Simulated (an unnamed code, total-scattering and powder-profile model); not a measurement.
# One structure, several PDFs: ZnCr2

Space group I4/mcm (no. 140), a = 5.7852 Å, c = 4.6787 Å.

```csv
site,atom,x,y,z
4a,Zn,0,0,1/4
8h,Cr,0.1230,0.3770,0
```

A made-up structure: cell and coordinates come from a PBE relaxation of a made-up starting structure.

Simulated PDF in the usual small-box form: Gaussian pair peaks weighted by bi bj/⟨b⟩² (atomic numbers for X-rays), the baseline −4πρ₀r, resolution damping and a Fourier cut at Qmax. Base settings: neutron weights, Uiso Zn 0.0123, Cr 0.0125 Å², Qmax 25 Å⁻¹, Qdamp 0.006 Å⁻¹, Qbroad 0.017 Å⁻¹, δ₂ 2.5 Å², r up to 10.0 Å.

Maxima of clear prominence from the shortest distance on (24 at most), r in Å (G in Å⁻²): 2.59 (6.1), 3.19 (-0.7), 4.10 (1.8), 4.72 (2.3), 5.69 (0.5), 6.32 (4.6), 7.00 (0.9), 7.54 (0.9), 8.14 (2.1), 9.45 (5.1).

Change: Uiso to Zn 0.0246, Cr 0.025.

Maxima: 2.58 (4.2), 4.03 (1.3), 4.81 (1.4), 5.71 (-0.8), 6.33 (2.6), 7.52 (0.1), 8.17 (0.8), 9.42 (2.8). Against the base, the maximum nearest 2.59 Å goes from 6.1 to 4.2 Å⁻² (shells may merge or split there), the r.m.s. of G beyond 7.0 Å goes from 1.74 to 1.06 and the largest change of G is -2.3 Å⁻², at 9.4 Å. Widths go as √(Ui + Uj), so peaks sink and close shells merge.

Change: Uiso to Zn 0.0492, Cr 0.05.

Maxima: 2.57 (2.7), 4.81 (0.8), 6.35 (1.2), 8.14 (0.2), 9.42 (1.5). Against the base, the maximum nearest 2.59 Å goes from 6.1 to 2.7 Å⁻² (shells may merge or split there), the r.m.s. of G beyond 7.0 Å goes from 1.74 to 0.63 and the largest change of G is -3.6 Å⁻², at 9.4 Å. Widths go as √(Ui + Uj), so peaks sink and close shells merge.

Measured cost of a run of the study that this comes from (unnamed code, cell relaxation, PBE, spin-polarised, ZnCr2, 6 atoms, k-mesh 7×7×7, cutoff 420 eV): 50 s on 4 threads of Intel Xeon Platinum 8375C at 2.90GHz (Ice Lake), shared host.

[Logs are printed without paths, hosts, clocks, repeated set-up lines and the standing remarks that a program may print on its own settings, such as how far it seeks lower states.]

[A formula made up here can match a known compound.]
